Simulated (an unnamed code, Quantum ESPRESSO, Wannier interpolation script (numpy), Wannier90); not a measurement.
# 1T TaS2 monolayer: spin Hall conductivity from Wannier functions, part 2 of 3

Wanted: a Wannier model of 1T TaS2 monolayer with spin–orbit coupling and its spin Hall conductivity.

Quantum ESPRESSO and Wannier90; PBE, plane waves, spinors with spin–orbit coupling; Wannier interpolation.

So far. Step 4 (Self-consistent run): The run, held to time reversal, converged; its Fermi energy lies at 0.54 eV on this program's zero.

## (8) Wannier90

Level of this step: PBE plane-wave DFT on spinors with spin-orbit coupling, PseudoDojo norm-conserving fully relativistic potentials; Wannier functions (Wannier90).

The subspace is chosen for smoothness across the zone with the frozen states kept; with no localisation steps the functions are the projections of the trial orbitals on that subspace.

The input, w.win:

```
num_wann = 28
num_bands = 94
exclude_bands = 1-8
dis_win_max = 21.36
dis_froz_max = 3.54
dis_num_iter = 100
dis_conv_tol = 1e-7
dis_mix_ratio = 0.8
num_iter = 0
conv_tol = 1e-6
conv_window = 4
num_print_cycles = 50
guiding_centres = true
spinors = true
spn_formatted = true
write_u_matrices = true
begin projections
f=-0.000000,-0.000000,0.500000:s;d
f=0.333333,0.666667,0.594732:s;p
f=0.666667,0.333333,0.405268:s;p
end projections
begin unit_cell_cart
ang
 3.38252926 0.00000000 0.00000000
 -1.69126463 2.92935626 -0.00000000
 0.00000000 -0.00000000 16.17000000
end unit_cell_cart
begin atoms_frac
Ta -0.00000000 -0.00000000 0.50000000
S 0.33333333 0.66666667 0.59473249
S 0.66666667 0.33333333 0.40526751
end atoms_frac
mp_grid = 5 5 1
begin kpoints
 0.0000000000 0.0000000000 0.0000000000
 0.0000000000 0.2000000000 0.0000000000
 0.0000000000 0.4000000000 0.0000000000
 ... (the rest of the uniform mesh)
end kpoints
```

Launch:

```
OMP_NUM_THREADS=1 mpirun -n 4 wannier90.x w > wannier90.out
```

Output:

```text
[excerpt: banners, tables of k-points and intermediate centres left out]
                                    SYSTEM
                                    ------
                              Lattice Vectors (Ang)
                    a_1     3.382529   0.000000   0.000000
                    a_2    -1.691265   2.929356  -0.000000
                    a_3     0.000000  -0.000000  16.170000
                   Unit Cell Volume:     160.22260  (Ang^3)
                        Reciprocal-Space Vectors (Ang^-1)
                    b_1     1.857541   1.072452   0.000000
                    b_2    -0.000000   2.144903   0.000000
                    b_3    -0.000000   0.000000   0.388571
 *----------------------------------------------------------------------------*
 |   Site       Fractional Coordinate          Cartesian Coordinate (Ang)     |
 +----------------------------------------------------------------------------+
 | ta   1   0.00000   0.00000   0.50000   |    0.00000  -0.00000   8.08500    |
 | s    1   0.33333   0.66667   0.59473   |   -0.00000   1.95290   9.61682    |
 | s    2   0.66667   0.33333   0.40527   |    1.69126   0.97645   6.55318    |
 *----------------------------------------------------------------------------*
                                ------------
                                K-POINT GRID
                                ------------
             Grid size =  5 x  5 x  1      Total points =   25
 *---------------------------------- MAIN ------------------------------------*
 |  Number of Wannier Functions               :                28             |
 |  Number of Objective Wannier Functions     :                28             |
[... cut ...]
 | Iter  Delta Spread     RMS Gradient      Spread (Ang^2)            |<-- CONV
 +--------------------------------------------------------------------+<-- CONV
 Initial State
      0     0.425E+02     0.0000000000       42.4667870396             <-- CONV
 Final State
  WF centre and spread    1  ( -0.000000,  0.000000,  8.085000 )     2.64515203
  WF centre and spread    2  (  0.000000, -0.000000,  8.085000 )     2.64515203
  WF centre and spread    3  (  0.000000, -0.000000,  8.085000 )     1.90284732
  WF centre and spread    4  ( -0.000000,  0.000000,  8.085000 )     1.90284732
  WF centre and spread    5  ( -0.000000, -0.000000,  8.085000 )     1.30096015
  WF centre and spread    6  (  0.000000, -0.000000,  8.085000 )     1.30096015
  WF centre and spread    7  (  0.000000,  0.000000,  8.085000 )     1.30095949
  WF centre and spread    8  ( -0.000000, -0.000000,  8.085000 )     1.30095949
  WF centre and spread    9  (  0.000000, -0.000000,  8.085000 )     1.67592074
  WF centre and spread   10  (  0.000000, -0.000000,  8.085000 )     1.67592074
  WF centre and spread   11  (  0.000000,  0.000000,  8.085000 )     1.67592003
  WF centre and spread   12  (  0.000000,  0.000000,  8.085000 )     1.67592003
  WF centre and spread   13  ( -0.000016,  1.952913,  9.602230 )     1.01086902
  WF centre and spread   14  ( -0.000016,  1.952913,  9.602230 )     1.01086902
  WF centre and spread   15  ( -0.000000,  1.952904,  9.645937 )     1.47831114
  WF centre and spread   16  ( -0.000000,  1.952904,  9.645937 )     1.47831114
  WF centre and spread   17  (  0.000015,  1.970722,  9.571393 )     1.43831225
  WF centre and spread   18  (  0.000015,  1.970722,  9.571393 )     1.43831222
  WF centre and spread   19  ( -0.000000,  1.934587,  9.571393 )     1.43832447
  WF centre and spread   20  ( -0.000000,  1.934587,  9.571393 )     1.43832448
  WF centre and spread   21  (  1.691280,  0.976443,  6.567770 )     1.01086903
  WF centre and spread   22  (  1.691280,  0.976443,  6.567770 )     1.01086903
  WF centre and spread   23  (  1.691265,  0.976452,  6.524063 )     1.47831115
  WF centre and spread   24  (  1.691265,  0.976452,  6.524063 )     1.47831115
  WF centre and spread   25  (  1.691249,  0.958634,  6.598607 )     1.43831222
  WF centre and spread   26  (  1.691249,  0.958634,  6.598607 )     1.43831224
  WF centre and spread   27  (  1.691265,  0.994769,  6.598607 )     1.43832448
  WF centre and spread   28  (  1.691265,  0.994769,  6.598607 )     1.43832448
  Sum of centres and spreads ( 13.530117, 23.434850,226.380000 )    42.46678700
         Spreads (Ang^2)       Omega I      =    33.012872449
        ================       Omega D      =     0.027621688
                               Omega OD     =     9.426292903
    Final Spread (Ang^2)       Omega Total  =    42.466787040
 Writing checkpoint file w.chk... done
 *---------------------------------------------------------------------------*
 |                               PLOTTING                                    |
 *---------------------------------------------------------------------------*
 All done: wannier90 exiting
```

Hardware: 4 MPI ranks of AMD EPYC 9R14 (Zen 4), shared host.

Numbers from this step:

```
gauge-invariant spread : 33.01 Å²
diagonal spread        : 0.02762 Å²
off-diagonal spread    : 9.426 Å²
total spread           : 42.47 Å²
```

## (9) Check of the interpolation

Before any sum the model is held against the path.

The input, w.win:

```
(the same file with)
geninterp = true
```

Launch:

```
OMP_NUM_THREADS=1 postw90.x w > geninterp.out
```

Output:

```text
[excerpt: banners, tables of k-points and intermediate centres left out]
                                    SYSTEM
                                    ------
                              Lattice Vectors (Ang)
                    a_1     3.382529   0.000000   0.000000
                    a_2    -1.691265   2.929356  -0.000000
                    a_3     0.000000  -0.000000  16.170000
                   Unit Cell Volume:     160.22260  (Ang^3)
                        Reciprocal-Space Vectors (Ang^-1)
                    b_1     1.857541   1.072452   0.000000
                    b_2    -0.000000   2.144903   0.000000
                    b_3    -0.000000   0.000000   0.388571
 *----------------------------------------------------------------------------*
 |   Site       Fractional Coordinate          Cartesian Coordinate (Ang)     |
 +----------------------------------------------------------------------------+
 | ta   1   0.00000   0.00000   0.50000   |    0.00000  -0.00000   8.08500    |
 | s    1   0.33333   0.66667   0.59473   |   -0.00000   1.95290   9.61682    |
 | s    2   0.66667   0.33333   0.40527   |    1.69126   0.97645   6.55318    |
 *----------------------------------------------------------------------------*
 *-------------------------------- POSTW90 -----------------------------------*
 |  Number of Wannier Functions               :                28             |
 |  Number of electrons per state             :                 1             |
 |  Scissor shift applied to conduction bands :             0.000             |
 |  Number of valence bands                   :       not defined             |
 |  Fermi energy (eV)                         :             0.000             |
 |  Output verbosity (1=low, 5=high)          :                 1             |
[... cut ...]
 *----------------------------------------------------------------------------*
 *----------------------------------------------------------------------------*
 *------------------------Generic Band Interpolation--------------------------*
 |  Compute Properties at given k-points      :                 T             |
 |  Calculate band gradients                  :                 F             |
 |  Write data into a single file             :                 T             |
 *----------------------------------------------------------------------------*
 *---------------------------------- K-MESH ----------------------------------*
 +----------------------------------------------------------------------------+
 |                    Distance to Nearest-Neighbour Shells                    |
 |                    ------------------------------------                    |
 |          Shell             Distance (Ang^-1)          Multiplicity         |
 |          -----             -----------------          ------------         |
 +----------------------------------------------------------------------------+
 | The b-vectors are chosen automatically                                     |
 | The following shells are used:                       1,  2                 |
 +----------------------------------------------------------------------------+
 |                        Shell   # Nearest-Neighbours                        |
 |                        -----   --------------------                        |
 |                          1               2                                 |
 |                          2               6                                 |
 +----------------------------------------------------------------------------+
 | Completeness relation is fully satisfied [Eq. (B1), PRB 56, 12847 (1997)]  |
 +----------------------------------------------------------------------------+
 |                  b_k Vectors (Ang^-1) and Weights (Ang^2)                  |
 |                  ----------------------------------------                  |
 |            No.         b_k(x)      b_k(y)      b_k(z)        w_b           |
 |            ---        --------------------------------     --------        |
 +----------------------------------------------------------------------------+
 |                           b_k Directions (Ang^-1)                          |
 |                           -----------------------                          |
 |            No.           x           y           z                         |
 |            ---        --------------------------------                     |
 +----------------------------------------------------------------------------+
 Reading restart information from file w.chk :
 written on   at 23:01:50 ... done
 *---------------------------------------------------------------------------*
 |                      Generic Band Interpolation routines                  |
 *---------------------------------------------------------------------------*
 |                                All done.                                  |
 *---------------------------------------------------------------------------*
 *===========================================================================*
 *===========================================================================*
 All done: postw90 exiting
```

Wannier model against the run's bands. The electronic bands at the labelled points (eV, zero at the Fermi level; # counts the bands kept):

```tsv
point	#11	#12	#13	#14	#15	#16	#17	#18
Γ	-0.74	-0.74	0.02	0.02	0.11	0.11	0.53	0.53
halfway	-1.98	-1.98	-0.50	-0.50	1.54	1.54	1.80	1.80
M	-1.94	-1.94	-1.07	-1.07	2.23	2.23	2.66	2.66
halfway	-2.87	-2.87	0.07	0.07	2.06	2.06	2.44	2.44
K	-3.39	-3.39	1.40	1.40	1.56	1.56	1.88	1.88
halfway	-2.06	-2.06	0.29	0.29	0.76	0.76	2.42	2.42
Γ	-0.74	-0.74	0.02	0.02	0.11	0.11	0.53	0.53
```

The same for DFT:

```tsv
point	#11	#12	#13	#14	#15	#16	#17	#18
Γ	-0.74	-0.74	0.02	0.02	0.11	0.11	0.53	0.53
M	-1.98	-1.98	-1.06	-1.06	2.34	2.34	2.99	2.99
K	-3.38	-3.38	1.29	1.29	1.49	1.49	1.79	1.79
Γ	-0.74	-0.74	0.02	0.02	0.11	0.11	0.53	0.53
```

This step gave:

```yaml
miss_along_the_path_near_the_fermi_energy_r_m_s: 0.031 eV
miss_along_the_path_near_the_fermi_energy_largest: 0.1092 eV
```

## (10) Berry-phase sums

Now the model is summed over the zone. Several meshes show the convergence; the finer ones use the symmetry of the state to skip equivalent points.

A script takes Wannier90's subspace and gauge as they are, with no iterations of its own, and reads the exact spin matrices. Pairs of states closer than 0.02 eV are damped in the spin and orbital sums (the key broadening serves the optics alone). Meshes are rounded to multiples of the Wannier mesh, and the results are averaged over the point group, which imposes its zeros and equalities. The cell holds 16.2 Å along the normal, vacuum included. Logs give S/cm of that cell; tables and results give the sheet's conductance, and components with a current or field along the normal have no meaning.

The input, berry.in:

```
seed = w
model = wannier90
reduce_mesh = true
fermi_energy = 0.54138
temperature = 100
threads = 4
electrons = 17
meshes = 55 55 1  120 120 1  180 180 1
outer_window = -14.32 21.36
frozen_window = -14.32 3.54
broadening = 0.1
```

Launch:

```
python berry.py berry.in
```

Output:

```text
Wannier interpolation of Berry-phase quantities

 bands 94, functions 28, k-points 25 (5 5 1), neighbours 8
 states in the outer window: 74 to 92; frozen: 22 to 22
 subspace: Omega_I = 33.0129 A^2 [...]; least singular value of the projections 2.69e-01; [...]; share on the trial orbitals 0.9686
 total spread 42.4668 A^2
   n      centre (A)                     spread (A^2)
   1    0.0000    0.0000    8.0850     2.6452
   2    0.0000    0.0000    8.0850     2.6452
   3    0.0000    0.0000    8.0850     1.9028
   4    0.0000    0.0000    8.0850     1.9028
   5    0.0000    0.0000    8.0850     1.3010
   6    0.0000    0.0000    8.0850     1.3010
[...]
sums are averaged over 24 operations of the point group (12 with time reversal)
 Fermi level of the model for 17 electrons at 100 K: 0.5422 eV (+1 meV from the typed one)
 model ready after 1 s

 anomalous Hall conductivity at the Fermi level (S/cm)
   mesh            T = 0: yz          zx          xy    |  T: yz          zx          xy       seconds   points summed
   55   55    1          0.0         0.0         0.0  |         0.0         0.0         0.0       1.1      3025
  120  120    1          0.0         0.0         0.0  |         0.0         0.0         0.0       0.6      1525
  180  180    1          0.0         0.0         0.0  |         0.0         0.0         0.0       1.1      3175
 mesh 55 55 1: spin Hall z:xy x:yz y:zx     -21.3      -9.6     -10.0; orbital      24.6      47.9      40.1; Nernst   0.000   0.000   0.000
 mesh 120 120 1: spin Hall z:xy x:yz y:zx     -21.4      -9.6     -10.0; orbital      24.6      47.9      40.6; Nernst   0.000   0.000   0.000
 mesh 180 180 1: spin Hall z:xy x:yz y:zx     -21.3      -9.6     -10.0; orbital      24.6      47.9      41.1; Nernst   0.000   0.000   0.000
 largest part removed by the averaging on the shifted mesh 55 55 1 (noise of model and mesh): ahc 0, shc 0, ohc 1

 at the Fermi level, T = 100 K: states below 17.000, density of states 1.510 /eV a cell
[...]
plasma energies xx yy zz (eV):    3.352    3.352    0.000
[...]
spin Hall conductivity ((hbar/e) S/cm); rows current, columns field
   x        -1.8        0.0        0.0
             0.0        1.8       -9.6
             0.0       10.0        0.0
   y         0.0        1.8        9.6
             1.8        0.0        0.0
           -10.0        0.0        0.0
   z         0.0      -21.3        0.0
            21.3        0.0        0.0
             0.0        0.0        0.0
 orbital (atom-centred) Hall conductivity ((hbar/e) S/cm); rows current, columns field
   x      -101.8        0.0        0.0
             0.0      101.8       47.9
             0.0      -41.1        0.0
   y         0.0      101.8      -47.9
           101.8        0.0        0.0
            41.1        0.0        0.0
   z         0.0       24.6        0.0
           -24.6        0.0        0.0
             0.0        0.0        0.0
[...]
done after 4 s
```

Wall time 4.3 s (4 threads); peak memory 0.19 GiB.

The model follows the run's bands within 1.5 eV of the Fermi energy to 31 meV r.m.s. and 109 meV at worst, inside the 50 and 400 meV that were set as limits.

On the meshes from coarse to fine the spin Hall component z:xy at 100 K reads -0.089, -0.089 and -0.089 (hbar/e) e²/h. The value is small.

T = 100 K, mesh [180, 180, 1]. The spin Hall conductivity, z:xy by shift of the Fermi energy, zero at the neutral filling:

shift of the Fermi energy (eV), spin Hall conductivity, z:xy ((hbar/e) e²/h) and a bar from the least value:
```
    -1.50      0.151 #######################
    -1.35      0.179 #########################
    -1.20      0.227 ###########################
    -1.05      0.281 ##############################
    -0.95      0.235 ############################
    -0.80     -0.040 ##############
    -0.65     -0.057 #############
    -0.50     -0.063 #############
    -0.35     -0.067 ############
    -0.20     -0.073 ############
    -0.05     -0.082 ############
     0.00     -0.089 ###########
     0.05     -0.143 #########
     0.20     -0.098 ###########
     0.35     -0.134 #########
     0.50     -0.161 ########
     0.65     -0.237 ####
     0.80     -0.284 #
     0.95     -0.288 #
     1.05     -0.302 
     1.20     -0.311 
     1.35     -0.138 #########
     1.50      0.052 ##################
```

The orbital current is built from atom-centred L of all projected shells; its size, and at times its sign, hang on that choice and on the model.

[end of part 2 of 3]

[Logs and program files are shortened in this print: banners, set-up blocks, solver, clock and traceback lines can be left out without a mark of their own.]

[Logs are printed without paths, hosts, clocks, repeated set-up lines and the standing remarks that a program may print on its own settings, such as how far it seeks lower states.]

[Hosts, paths, dates, database ids (printed as entryN), source tags and the programs' standing remarks are cut or masked in the printed files.]

[Where a cell is said to come from a database of computed structures, the database is the Materials Project.]

[Lattice constants of own cells that a recipe calls measured were typed without a cited source.]

[This study's Quantum ESPRESSO runs used version 7.5.]
